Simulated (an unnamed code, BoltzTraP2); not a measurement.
# Band extrema and thermoelectric coefficients of KCuBr2 (invented, alpha-NaFeO2 type), part 3 of 3

Wanted: the gap, valleys, effective masses and constant-relaxation-time transport of KCuBr2 (invented, alpha-NaFeO2 type).

unnamed code; DFT PBEsol, scalar-relativistic, plane waves, PAW.

So far, gap on the ground-state mesh (eV): step 2 (a first look on a coarse mesh) 1.08; step 3 (rough relaxation) 1.21; step 5 (tight relaxation) 1.21; step 7 (curvature at the band edges) 1.21. Also hole density-of-states mass at 300 K (m_e): step 8 (transport from the interpolated bands) 5.62.

## (9) BoltzTraP2

BoltzTraP2 reads the same dense bands, as an independent check.

This step: DFT PBEsol, scalar-relativistic, plane waves, PAW; rigid bands, constant relaxation time (BoltzTraP2 26.3.1).

Launch:

```
$ btp2 -vv -n 2 interpolate -m 3 -e -0.1 -E 0.1 boltztrap.boltztrap
$ btp2 -vv -n 2 integrate interpolation.bt2 200:900:200
```

Numbers of over 12 decimals in the logs are rounded to 6 here.

What it wrote:

```text
[... loader messages cut ...]
INFO    │ successfully loaded a VASP calculation
INFO    │ Fermi energy: 0.252889
INFO    │ Number of independent second-order linear response tensors: 2
INFO    │ Nvalence (before BANDANA) = 42.0
INFO    │ BANDANA output
INFO    │ 16 0.192135 0.196918 True
INFO    │ 17 0.193578 0.200977 True
INFO    │ 18 0.198594 0.202826 True
INFO    │ 19 0.214196 0.230735 True
INFO    │ 20 0.220203 0.230735 True
INFO    │ 21 0.275041 0.360218 True
INFO    │ 22 0.351285 0.406843 True
INFO    │ Nvalence (after BANDANA chops off low and high lying bands) = 10.0
INFO    │ there are 580 irreducible k points in the input
INFO    │ 1740 irreducible k points have been requested
INFO    │ 12 unique rotations
INFO    │ 20880 total k points in the sphere
INFO    │ 1856 irreducible k points have been generated
INFO    │ the interpolation took 0.499 s
INFO    │ about to save the results to <dir>
INFO    │ saving the results took 0.0655 s
INFO    │ successfully loaded a BT2 calculation
INFO    │ Fermi energy: 0.252889
INFO    │ sucessfully loaded interpolation.bt2
INFO    │ rebuilding the bands took 0.452 s
INFO    │ computing the DOS took 0.229 s
INFO    │ smoothing the DOS took 0.000647 s
INFO    │ Temperatures: [200. 400. 600. 800.]
INFO    │ Fermi level from DFT: 0.252889
INFO    │ Refined Fermi level: 0.252748
INFO    │ Intrinsic chemical potential for each T: [0.25274784 0.25274784 0.25274784 0.25274784]
INFO    │ Chemical potentials: [0.21540209 0.21571858 0.21603506 0.21635155 0.21666804 0.21698453
INFO    │  ...
INFO    │ computing the FD moments took 0.143 s
INFO    │ trace output file: interpolation.trace
INFO    │ conductivity/seebeck output file: interpolation.condtens
INFO    │ Hall coefficient output file: interpolation.halltens
INFO    │ JSON output file: interpolation.btj
```

Elapsed: 4.3 s, on 2 threads of Intel Xeon 6975P-C (Granite Rapids), shared host; peak memory 1 GiB.

Resolved: 1.6 or more steps of the interpolation mesh to the thermal or Fermi wavevector, and some 400 points in the thermal shell; interpolated between the rows of .condtens and .halltens to the stated doping; y agrees with x. Transport, by row, the first 40 of 48 rows:

```csv
T (K),"doping (cm^-3, + holes)",mu - E_VBM (eV),S x (uV/K),S z (uV/K),sigma/tau x (1/(Ω m s)),sigma/tau z (1/(Ω m s)),kappa_e/tau x (W/(m K s)),kappa_e/tau z (W/(m K s)),"R_H xyz, B along z (cm³/C)",resolved by the mesh
200,-1.00e21,2.178,-2.2,-9.3,5.53e19,4.84e19,2.83e14,2.21e14,-0.00675,yes
200,-3.00e20,1.718,-33.7,-11.4,2.30e19,2.14e19,1.17e14,9.86e13,-0.0215,no
200,-1.00e20,1.47,-38.4,-30.6,1.01e19,7.87e18,3.80e13,4.13e13,-0.0564,no
200,-3.00e19,1.327,-69.3,-57.4,2.76e18,2.73e18,1.47e13,1.23e13,-0.221,no
200,-1.00e19,1.261,-119.6,-110,1.02e18,9.16e17,3.91e12,4.08e12,-0.616,no
200,-1.00e18,1.196,-272.8,-283.2,1.02e17,9.08e16,3.99e11,3.36e11,-6.27,no
200,1.00e18,0.0851,658.4,620.8,1.55e16,3.96e15,7.02e10,1.22e10,8.04,yes
200,1.00e19,0.0451,461,423.2,1.55e17,3.93e16,7.03e11,1.22e11,0.804,yes
200,3.00e19,0.0255,368.4,330.3,4.62e17,1.16e17,2.11e12,3.62e11,0.268,yes
200,1.00e20,0.0023,271.7,232.4,1.52e18,3.67e17,7.05e12,1.18e12,0.0801,yes
200,3.00e20,-0.0224,195.4,152.7,4.34e18,9.64e17,2.08e13,3.28e12,0.0264,yes
200,1.00e21,-0.0563,137.7,87.7,1.28e19,2.26e18,5.91e13,8.11e12,0.00751,yes
400,-1.00e21,2.176,-11.4,-10.3,5.75e19,4.72e19,5.97e14,4.54e14,-0.00642,yes
400,-3.00e20,1.714,-33.5,-26.9,2.36e19,2.08e19,2.30e14,1.98e14,-0.021,yes
400,-1.00e20,1.465,-55.2,-53.1,9.13e18,8.04e18,8.15e13,7.46e13,-0.062,no
400,-3.00e19,1.319,-108.5,-106.2,2.91e18,2.65e18,2.44e13,2.20e13,-0.208,no
400,-1.00e19,1.244,-181.6,-180.7,9.92e17,9.05e17,7.72e12,7.02e12,-0.625,no
400,-1.00e18,1.147,-367.9,-368.1,9.96e16,9.09e16,7.50e11,6.69e11,-6.29,no
400,1.00e18,0.2235,789.6,735.7,1.11e16,1.90e15,6.84e10,9.96e9,7.82,yes
400,1.00e19,0.1441,591.4,537.5,1.11e17,1.89e16,6.82e11,9.96e10,0.781,yes
400,3.00e19,0.106,497.2,443.4,3.33e17,5.63e16,2.04e12,2.97e11,0.26,yes
400,1.00e20,0.0637,395.1,341.4,1.10e18,1.83e17,6.68e12,9.78e11,0.0776,yes
400,3.00e20,0.0238,304.6,251.4,3.22e18,5.15e17,1.92e13,2.83e12,0.0255,yes
400,1.00e21,-0.024,211.7,161.2,1.00e19,1.42e18,5.61e13,8.50e12,0.0073,yes
600,-1.00e21,2.173,-19.8,-14.9,5.85e19,4.68e19,8.61e14,6.58e14,-0.00629,yes
600,-3.00e20,1.709,-42.4,-40,2.36e19,2.06e19,3.33e14,2.87e14,-0.0209,yes
600,-1.00e20,1.458,-79,-77.2,8.95e18,7.94e18,1.18e14,1.05e14,-0.0626,yes
600,-3.00e19,1.304,-147.1,-145.4,2.86e18,2.58e18,3.44e13,3.07e13,-0.209,no
600,-1.00e19,1.217,-229,-227.5,9.71e17,8.82e17,1.10e13,9.89e12,-0.626,yes
600,-1.00e18,1.084,-420.8,-419.7,9.78e16,8.90e16,1.08e12,9.65e11,-6.27,yes
600,1.00e18,0.3823,837.6,810.1,8.29e15,1.15e15,4.73e10,1.07e10,8.01,yes
600,1.00e19,0.2632,639.2,612,8.29e16,1.15e16,4.70e11,1.05e11,0.801,yes
600,3.00e19,0.2063,544.7,517.6,2.48e17,3.45e16,1.41e12,3.15e11,0.267,yes
600,1.00e20,0.1436,441.3,414.7,8.23e17,1.14e17,4.65e12,1.04e12,0.0798,yes
600,3.00e20,0.0855,347.6,322.5,2.44e18,3.30e17,1.36e13,3.09e12,0.0264,yes
600,1.00e21,0.0189,246.5,226.9,7.74e18,9.93e17,4.24e13,9.93e12,0.00772,yes
800,-1.00e21,2.167,-27.2,-19.1,5.84e19,4.62e19,1.12e15,8.36e14,-0.00628,yes
800,-3.00e20,1.703,-54.9,-52.7,2.34e19,2.03e19,4.29e14,3.67e14,-0.0209,yes
800,-1.00e20,1.448,-101.7,-99.6,8.81e18,7.82e18,1.50e14,1.32e14,-0.0628,yes
800,-3.00e19,1.284,-179,-176.9,2.80e18,2.52e18,4.37e13,3.87e13,-0.209,no
```

Where its mesh resolves the carriers it lies within 1 µV/K of the own sums, in the mean over directions.

## (10) What came out

```yaml
gap: 1.206 eV, indirect
valence_band_maximum: T
conduction_band_minimum: Γ
electron_masses_m: 0.27, 0.27, 0.296
hole_masses_along_100_from_the_top_branch_down_m: 2.57, 0.602
hole_masses_along_001_from_the_top_branch_down_m: 4.39, 4.39
seebeck_coefficient_at_300_k_n_type_1e19_cm_minus3_x_y_z: -149, -149, -149 µV/K
seebeck_coefficient_at_300_k_p_type_1e19_cm_minus3_x_y_z: 543, 543, 490 µV/K
```

In words: KCuBr2 (invented, alpha-NaFeO2 type) has an indirect gap of 1.21 eV at this level, from T to Γ, with conductivity masses of 0.28 mₑ (from the curvature) for electrons and 2.9 mₑ (thermal average) for holes. The conduction valley is nearly isotropic. The valence top is 2-fold degenerate, so holes have several branches whose masses depend on direction. At 1e20 cm⁻³ and 300 K the power factor over τ is larger for holes, by a factor of 7.9; equal relaxation times are assumed, which favours heavy bands. At low doping and high temperature, carriers excited across this gap cut the Seebeck coefficient and raise the Lorenz number. BoltzTraP2 and the finer own interpolation differ by 0 µV/K in the median over 11 shared points, 1 at most. Between 1e17 and 1e18 cm⁻³ the Seebeck coefficient of holes falls by 198 µV/K, the (k/e) ln 10 = 198 µV/K a decade of a non-degenerate gas. Semilocal functionals usually give gaps that are too small, and light masses that are too light along with them. Spin–orbit coupling is left out, which can shift and split bands of the heavier elements. The structure was built on a prototype and is not known to exist; its stability against other structures was not tested. An elastic constant combination is negative: this structure is mechanically unstable.

[Launcher and loader lines and one remark on files are left out of these logs.]

[Logs are printed without paths, hosts, clocks, repeated set-up lines and the standing remarks that a program may print on its own settings, such as how far it seeks lower states.]

[Hosts, paths, dates, database ids (printed as entryN), source tags and the programs' standing remarks are cut or masked in the printed files.]
